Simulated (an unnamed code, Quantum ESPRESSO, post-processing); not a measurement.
# 1T-ZrS2, 2 layers, AB stacking: capacitance across a vacuum gap, part 4 of 6

How does the Fermi level of 1T-ZrS2, 2 layers, AB stacking move as charge is added against a counter-electrode?

Quantum ESPRESSO 7.5; plane-wave DFT, PBEsol, GBRV ultrasoft pseudopotentials; geometry by the unnamed code with PAW datasets.

So far. Step 5 (Self-consistent run): The electrode's potential over the Fermi level goes from 3.751 to 5.970 eV, the far face's from 5.641 to 5.971 eV. The neutral sheet has a gap, in which the smearing places the Fermi level. Step 6 (Ground state: charge 0.0176 e): The electrode's potential over the Fermi level goes from 5.970 to 8.195 eV, the far face's from 5.971 to 6.322 eV. The neutral sheet has a gap, in which the smearing places the Fermi level.

## Step 7: SCF with pw.x: charge 0.0352 e

File q4.in:

```
&control
  prefix = 'q4'
  outdir = './out'
  pseudo_dir = './pseudo'
  calculation = 'scf'
  tprnfor = .true.
/
&system
  ibrav = 0
  nat = 6
  ntyp = 2
  ecutwfc = 40
  ecutrho = 200
  occupations = 'smearing'
  smearing = 'fd'
  degauss = 0.004
  assume_isolated = 'esm'
  esm_bc = 'bc3'
  tot_charge = 0.0352
/
&electrons
  conv_thr = 1e-08
  mixing_beta = 0.4
  electron_maxstep = 120
  mixing_mode = 'local-TF'
  startingpot = 'file'
/
ATOMIC_SPECIES
  S   32.0600  s_pbesol_v1.4.uspp.F.UPF
  Zr  91.2240  zr_pbesol_v1.uspp.F.UPF
CELL_PARAMETERS angstrom
  3.64476018644940 0.00000000000000 -0.00000000000000
  -1.82238009322470 3.15645491216729 -0.00000000000000
  -0.00000000000000 -0.00000000000000 25.60160826030000
ATOMIC_POSITIONS crystal
  S   0.666666666667 0.333333333333 -0.133275667011
  Zr  0.000000000000 0.000000000000 -0.076246330517
  S   0.333333333333 0.666666666667 -0.019373163896
  S   -0.000000000000 -0.000000000000 0.097493259260
  Zr  0.333333333333 0.666666666667 0.154366534809
  S   0.666666666667 0.333333333333 0.211395759298
K_POINTS automatic
  24 24 1 0 0 0
```

The run is started by

```console
$ cp -r out/q3.save out/q4.save
$ OMP_NUM_THREADS=1 mpirun -n 4 pw.x -nk 4 -in q4.in > q4.out
```

What it wrote:

```text
[banner, memory and clock lines left out]
Program PWSCF v.7.5 starts
[...]
Message from routine setup:
[...]
number of electrons       =        47.96
     number of Kohn-Sham states=           29
     kinetic-energy cutoff     =      40.0000  Ry
     charge density cutoff     =     200.0000  Ry
[...]
number of k points=    61  Fermi-Dirac smearing, width (Ry)=  0.0040
[...]
Dense  grid:    94969 G-vectors     FFT dimensions: (  32,  32, 225)
[...]
The initial density is read from file :
[...]
negative rho (up, down):  1.281E-01 0.000E+00
     Starting wfcs are   42 randomized atomic wfcs
[...]
negative rho (up, down):  1.281E-01 0.000E+00
[...]
estimated scf accuracy    <       0.03163546 Ry
[...]
negative rho (up, down):  1.284E-01 0.000E+00
[...]
estimated scf accuracy    <       0.02252024 Ry
[...]
negative rho (up, down):  1.283E-01 0.000E+00
[...]
estimated scf accuracy    <       0.00443459 Ry
[...]
negative rho (up, down):  1.280E-01 0.000E+00
[...]
estimated scf accuracy    <       0.00409170 Ry
[...]
negative rho (up, down):  1.278E-01 0.000E+00
[...]
estimated scf accuracy    <       0.00274487 Ry
[...]
negative rho (up, down):  1.279E-01 0.000E+00
[...]
estimated scf accuracy    <       0.00346788 Ry
[...]
negative rho (up, down):  1.284E-01 0.000E+00
[...]
estimated scf accuracy    <       0.00090594 Ry
[...]
negative rho (up, down):  1.279E-01 0.000E+00
[...]
estimated scf accuracy    <       0.00314806 Ry
[...]
negative rho (up, down):  1.279E-01 0.000E+00
[...]
estimated scf accuracy    <       0.00024235 Ry
[...]
negative rho (up, down):  1.280E-01 0.000E+00
[...]
estimated scf accuracy    <       0.00028370 Ry
[...]
negative rho (up, down):  1.282E-01 0.000E+00
[...]
estimated scf accuracy    <       0.00017292 Ry
[...]
negative rho (up, down):  1.281E-01 0.000E+00
[...]
estimated scf accuracy    <       0.00034793 Ry
[...]
negative rho (up, down):  1.281E-01 0.000E+00
[...]
estimated scf accuracy    <       0.00019654 Ry
[...]
negative rho (up, down):  1.281E-01 0.000E+00
[...]
estimated scf accuracy    <       0.00012139 Ry
[...]
negative rho (up, down):  1.281E-01 0.000E+00
[...]
estimated scf accuracy    <       0.00019633 Ry
[...]
negative rho (up, down):  1.281E-01 0.000E+00
[...]
estimated scf accuracy    <       0.00012140 Ry
[...]
negative rho (up, down):  1.281E-01 0.000E+00
[...]
estimated scf accuracy    <       0.00008709 Ry
[...]
negative rho (up, down):  1.281E-01 0.000E+00
[...]
estimated scf accuracy    <       0.00005897 Ry
[...]
negative rho (up, down):  1.280E-01 0.000E+00
[...]
estimated scf accuracy    <       0.00000695 Ry
[...]
negative rho (up, down):  1.280E-01 0.000E+00
[...]
estimated scf accuracy    <       0.00000164 Ry
[...]
negative rho (up, down):  1.280E-01 0.000E+00
[...]
estimated scf accuracy    <       0.00000045 Ry
[...]
negative rho (up, down):  1.281E-01 0.000E+00
[...]
estimated scf accuracy    <       0.00000691 Ry
[...]
negative rho (up, down):  1.281E-01 0.000E+00
[...]
estimated scf accuracy    <       0.00000045 Ry
[...]
negative rho (up, down):  1.281E-01 0.000E+00
[...]
estimated scf accuracy    <       0.00000235 Ry
[...]
negative rho (up, down):  1.281E-01 0.000E+00
[...]
estimated scf accuracy    <       0.00000171 Ry
[...]
negative rho (up, down):  1.281E-01 0.000E+00
[...]
estimated scf accuracy    <       0.00000047 Ry
[...]
negative rho (up, down):  1.281E-01 0.000E+00
[...]
estimated scf accuracy    <       0.00000014 Ry
[...]
negative rho (up, down):  1.281E-01 0.000E+00
[...]
estimated scf accuracy    <       0.00000003 Ry
[...]
negative rho (up, down):  1.281E-01 0.000E+00
[...]
estimated scf accuracy    <       0.00000003 Ry
[...]
negative rho (up, down):  1.281E-01 0.000E+00
[...]
estimated scf accuracy    <       0.00000003 Ry
[...]
negative rho (up, down):  1.281E-01 0.000E+00
[...]
estimated scf accuracy    <       0.00000028 Ry
[...]
negative rho (up, down):  1.281E-01 0.000E+00
[...]
estimated scf accuracy    <       0.00000033 Ry
[...]
negative rho (up, down):  1.281E-01 0.000E+00
[...]
estimated scf accuracy    <       0.00000074 Ry
[...]
negative rho (up, down):  1.281E-01 0.000E+00
[...]
estimated scf accuracy    <       0.00000033 Ry
[...]
negative rho (up, down):  1.281E-01 0.000E+00
[...]
estimated scf accuracy    <       0.00000039 Ry
[...]
negative rho (up, down):  1.281E-01 0.000E+00
[...]
estimated scf accuracy    <       0.00000006 Ry
[...]
negative rho (up, down):  1.281E-01 0.000E+00
[...]
estimated scf accuracy    <       0.00000002 Ry
[...]
negative rho (up, down):  1.281E-01 0.000E+00
[...]
estimated scf accuracy    <       0.00000002 Ry
[...]
negative rho (up, down):  1.281E-01 0.000E+00
[...]
estimated scf accuracy    <       0.00000017 Ry
[...]
negative rho (up, down):  1.281E-01 0.000E+00
[...]
estimated scf accuracy    <       0.00000011 Ry
[...]
negative rho (up, down):  1.281E-01 0.000E+00
[...]
the Fermi energy is   -10.0524 ev
!    total energy              =    -294.97448096 Ry
     estimated scf accuracy    <          5.3E-09 Ry
     smearing contrib. (-TS)   =      -0.00038621 Ry
     internal energy E=F+TS    =    -294.97409475 Ry
[...]
one-electron contribution =  -26642.48703073 Ry
     hartree contribution      =   13307.68410555 Ry
     xc contribution           =     -68.72077815 Ry
     ewald contribution        =   13108.54960857 Ry
     convergence has been achieved in  41 iterations
     negative rho (up, down):  1.281E-01 0.000E+00
[...]
Total force =     0.017701     Total SCF correction =     0.000167
[...]
```

Read from the output:

```
Fermi energy                                                   : -10.05 eV
vacuum line at the lower end of the cell, over the Fermi level : 6.330 eV
slope of the potential above                                   : 0.5548 eV/Å
vacuum line at the upper end of the cell, over the Fermi level : 10.05 eV
```

The electrode's potential over the Fermi level goes from 8.195 to 10.053 eV, the far face's from 6.322 to 6.330 eV.

## Step 8: Ground state: charge 0.0704 e

q5.in is the input of step 7 with these lines changed:

```diff
@@ -1,3 +1,3 @@
 &control
-  prefix = 'q4'
+  prefix = 'q5'
   outdir = './out'
@@ -18,3 +18,3 @@
   esm_bc = 'bc3'
-  tot_charge = 0.0352
+  tot_charge = 0.0704
 /
```

The run is started by

```console
$ cp -r out/q4.save out/q5.save
$ OMP_NUM_THREADS=1 mpirun -n 4 pw.x -nk 4 -in q5.in > q5.out
```

What it wrote:

```text
[banner, memory and clock lines left out]
Program PWSCF v.7.5 starts
[...]
Message from routine setup:
[...]
number of electrons       =        47.93
     number of Kohn-Sham states=           29
     kinetic-energy cutoff     =      40.0000  Ry
     charge density cutoff     =     200.0000  Ry
[...]
number of k points=    61  Fermi-Dirac smearing, width (Ry)=  0.0040
[...]
Dense  grid:    94969 G-vectors     FFT dimensions: (  32,  32, 225)
[...]
The initial density is read from file :
[...]
negative rho (up, down):  1.280E-01 0.000E+00
     Starting wfcs are   42 randomized atomic wfcs
[...]
negative rho (up, down):  1.283E-01 0.000E+00
[...]
estimated scf accuracy    <       0.81856653 Ry
[...]
negative rho (up, down):  1.286E-01 0.000E+00
[...]
estimated scf accuracy    <       0.16345581 Ry
[...]
negative rho (up, down):  1.292E-01 0.000E+00
[...]
estimated scf accuracy    <       0.05609312 Ry
[...]
negative rho (up, down):  1.288E-01 0.000E+00
[...]
estimated scf accuracy    <       0.01068013 Ry
[...]
negative rho (up, down):  1.288E-01 0.000E+00
[...]
estimated scf accuracy    <       0.01202200 Ry
[...]
negative rho (up, down):  1.286E-01 0.000E+00
[...]
estimated scf accuracy    <       0.01151632 Ry
[...]
negative rho (up, down):  1.284E-01 0.000E+00
[...]
estimated scf accuracy    <       0.01135461 Ry
[...]
negative rho (up, down):  1.284E-01 0.000E+00
[...]
estimated scf accuracy    <       0.03315949 Ry
[...]
negative rho (up, down):  1.284E-01 0.000E+00
[...]
estimated scf accuracy    <       0.02701233 Ry
[...]
negative rho (up, down):  1.281E-01 0.000E+00
[...]
estimated scf accuracy    <       0.01717513 Ry
[...]
negative rho (up, down):  1.277E-01 0.000E+00
[...]
estimated scf accuracy    <       0.00428009 Ry
[...]
negative rho (up, down):  1.276E-01 0.000E+00
[...]
estimated scf accuracy    <       0.00183468 Ry
[...]
negative rho (up, down):  1.278E-01 0.000E+00
[...]
estimated scf accuracy    <       0.00485936 Ry
[...]
negative rho (up, down):  1.278E-01 0.000E+00
[...]
estimated scf accuracy    <       0.00155427 Ry
[...]
negative rho (up, down):  1.278E-01 0.000E+00
[...]
estimated scf accuracy    <       0.00190518 Ry
[...]
negative rho (up, down):  1.278E-01 0.000E+00
[...]
estimated scf accuracy    <       0.00051321 Ry
[...]
negative rho (up, down):  1.279E-01 0.000E+00
[...]
estimated scf accuracy    <       0.00036794 Ry
[...]
negative rho (up, down):  1.280E-01 0.000E+00
[...]
estimated scf accuracy    <       0.00008207 Ry
[...]
negative rho (up, down):  1.279E-01 0.000E+00
[...]
estimated scf accuracy    <       0.00015353 Ry
[...]
negative rho (up, down):  1.279E-01 0.000E+00
[...]
estimated scf accuracy    <       0.00009373 Ry
[...]
negative rho (up, down):  1.279E-01 0.000E+00
[...]
estimated scf accuracy    <       0.00008870 Ry
[...]
negative rho (up, down):  1.279E-01 0.000E+00
[...]
estimated scf accuracy    <       0.00001658 Ry
[...]
negative rho (up, down):  1.279E-01 0.000E+00
[...]
estimated scf accuracy    <       0.00005094 Ry
[...]
negative rho (up, down):  1.280E-01 0.000E+00
[...]
estimated scf accuracy    <       0.00002951 Ry
[...]
negative rho (up, down):  1.280E-01 0.000E+00
[...]
estimated scf accuracy    <       0.00003393 Ry
[...]
negative rho (up, down):  1.280E-01 0.000E+00
[...]
estimated scf accuracy    <       0.00000990 Ry
[...]
negative rho (up, down):  1.281E-01 0.000E+00
[...]
estimated scf accuracy    <       0.00000287 Ry
[...]
negative rho (up, down):  1.281E-01 0.000E+00
[...]
estimated scf accuracy    <       0.00000174 Ry
[...]
negative rho (up, down):  1.281E-01 0.000E+00
[...]
estimated scf accuracy    <       0.00000125 Ry
[...]
negative rho (up, down):  1.281E-01 0.000E+00
[...]
estimated scf accuracy    <       0.00000050 Ry
[...]
negative rho (up, down):  1.281E-01 0.000E+00
[...]
estimated scf accuracy    <       0.00000006 Ry
[...]
negative rho (up, down):  1.281E-01 0.000E+00
[...]
estimated scf accuracy    <       0.00000002 Ry
[...]
negative rho (up, down):  1.281E-01 0.000E+00
[...]
estimated scf accuracy    <       0.00000002 Ry
[...]
negative rho (up, down):  1.281E-01 0.000E+00
[...]
estimated scf accuracy    <       0.00000006 Ry
[...]
negative rho (up, down):  1.281E-01 0.000E+00
[...]
estimated scf accuracy    <       0.00000002 Ry
[...]
negative rho (up, down):  1.281E-01 0.000E+00
[...]
estimated scf accuracy    <       0.00000001 Ry
[...]
negative rho (up, down):  1.281E-01 0.000E+00
[...]
the Fermi energy is   -13.7235 ev
!    total energy              =    -294.94372140 Ry
     estimated scf accuracy    <          2.4E-10 Ry
     smearing contrib. (-TS)   =      -0.00064403 Ry
     internal energy E=F+TS    =    -294.94307737 Ry
[...]
one-electron contribution =  -26629.64892189 Ry
     hartree contribution      =   13294.85398720 Ry
     xc contribution           =     -68.69775126 Ry
     ewald contribution        =   13108.54960857 Ry
     convergence has been achieved in  37 iterations
     negative rho (up, down):  1.281E-01 0.000E+00
[...]
Total force =     0.020219     Total SCF correction =     0.000024
[...]
```

This step gave:

```
Fermi energy                                                   : -13.72 eV
vacuum line at the lower end of the cell, over the Fermi level : 6.321 eV
slope of the potential above                                   : 1.110 eV/Å
vacuum line at the upper end of the cell, over the Fermi level : 13.73 eV
```

The electrode's potential over the Fermi level goes from 10.053 to 13.725 eV, the far face's from 6.330 to 6.321 eV.

Gauss's law asks for a slope of 180.95 q/A = 1.107 eV/Å in the gap; the run gives 1.110.

Each curve counts from the Fermi level of its own run.

The potential energy (potential at -0.0352 e) oscillates, so the rows of the table below give means over windows of 1 Å about each position, cut where the curve ends. Its maxima inside the range that stand out by 2 % of the span (Å: eV): -2.8: -6.30, -1.1: -6.32, 1.0: 4.93, 3.1: -6.48, 4.8: -6.38, 7.2: 4.86. Its minima: -3.3: -9.87, -1.9: -20.8, -0.6: -9.99, 2.6: -10.0, 4.0: -20.9, 5.3: -10.1.

The runs together. The potential energy by z; means over each step:

| z (Å) | potential at -0.0352 e (eV) | potential at -0.0176 e (eV) | potential at 0 e (eV) | potential at 0.0176 e (eV) | potential at 0.0352 e (eV) | potential at 0.0704 e (eV) |
| --- | --- | --- | --- | --- | --- | --- |
| -12 | 5.64 | 5.64 | 5.97 | 6.32 | 6.33 | 6.32 |
| -11 | 5.64 | 5.64 | 5.97 | 6.32 | 6.33 | 6.32 |
| -10 | 5.64 | 5.64 | 5.97 | 6.32 | 6.33 | 6.32 |
| -9 | 5.64 | 5.64 | 5.97 | 6.32 | 6.33 | 6.32 |
| -8 | 5.64 | 5.64 | 5.97 | 6.32 | 6.33 | 6.32 |
| -7 | 5.64 | 5.64 | 5.97 | 6.32 | 6.33 | 6.32 |
| -6 | 5.62 | 5.62 | 5.95 | 6.31 | 6.31 | 6.31 |
| -5 | 5.25 | 5.25 | 5.58 | 5.94 | 5.94 | 5.93 |
| -4 | -1.36 | -1.35 | -1.02 | -0.670 | -0.662 | -0.671 |
| -3 | -8.21 | -8.21 | -7.88 | -7.53 | -7.52 | -7.53 |
| -2 | -17.0 | -17.0 | -16.7 | -16.3 | -16.3 | -16.3 |
| -1 | -8.47 | -8.47 | -8.13 | -7.78 | -7.77 | -7.77 |
| 0 | -2.67 | -2.66 | -2.32 | -1.95 | -1.94 | -1.94 |
| 1 | 4.56 | 4.59 | 4.97 | 5.36 | 5.39 | 5.41 |
| 2 | -2.77 | -2.73 | -2.31 | -1.90 | -1.85 | -1.82 |
| 3 | -8.63 | -8.58 | -8.16 | -7.73 | -7.68 | -7.64 |
| 4 | -17.1 | -17.1 | -16.6 | -16.2 | -16.1 | -16.1 |
| 5 | -8.43 | -8.36 | -7.92 | -7.47 | -7.41 | -7.33 |
| 6 | -1.63 | -1.52 | -1.04 | -0.561 | -0.453 | -0.294 |
| 7 | 4.69 | 4.95 | 5.59 | 6.23 | 6.50 | 7.00 |
| 8 | 4.55 | 5.06 | 5.95 | 6.85 | 7.38 | 8.40 |
| 9 | 4.02 | 4.80 | 5.97 | 7.14 | 7.95 | 9.52 |
| 10 | 3.47 | 4.53 | 5.97 | 7.42 | 8.50 | 10.6 |
| 11 | 2.92 | 4.25 | 5.97 | 7.70 | 9.06 | 11.7 |
| 12 | 2.36 | 3.97 | 5.97 | 7.97 | 9.61 | 12.8 |

## Step 9: Potential against charge, and the capacitance

Electrode's potential less the Fermi level against charge of the slab:

| charge of the slab (1e13 e/cm²) | electrode's potential less the Fermi level (eV) |
| --- | --- |
| -3.06 | 1.92 |
| -1.53 | 3.75 |
| 0.00 | 5.97 |
| 1.53 | 8.20 |
| 3.06 | 10.1 |
| 6.12 | 13.7 |

Slopes between neighbouring charges; a slope that includes zero charge spans the gap. The differential capacitance by charge of the slab:

| charge of the slab (1e13 e/cm²) | differential capacitance (μF/cm²) |
| --- | --- |
| -2.29 | 1.34 |
| -0.76 | 1.10 |
| 0.76 | 1.10 |
| 2.29 | 1.32 |
| 4.59 | 1.33 |

[end of part 4 of 6]

[Logs are printed without paths, hosts, clocks, repeated set-up lines and the standing remarks that a program may print on its own settings, such as how far it seeks lower states.]

[Hosts, paths, dates, database ids (printed as entryN), source tags and the programs' standing remarks are cut or masked in the printed files.]

[Maps of the electrostatic potential energy from the unnamed code leave out the sawtooth potential of an applied field or a dipole correction, so their vacuum need not be flat; planar profiles and work functions include it.]
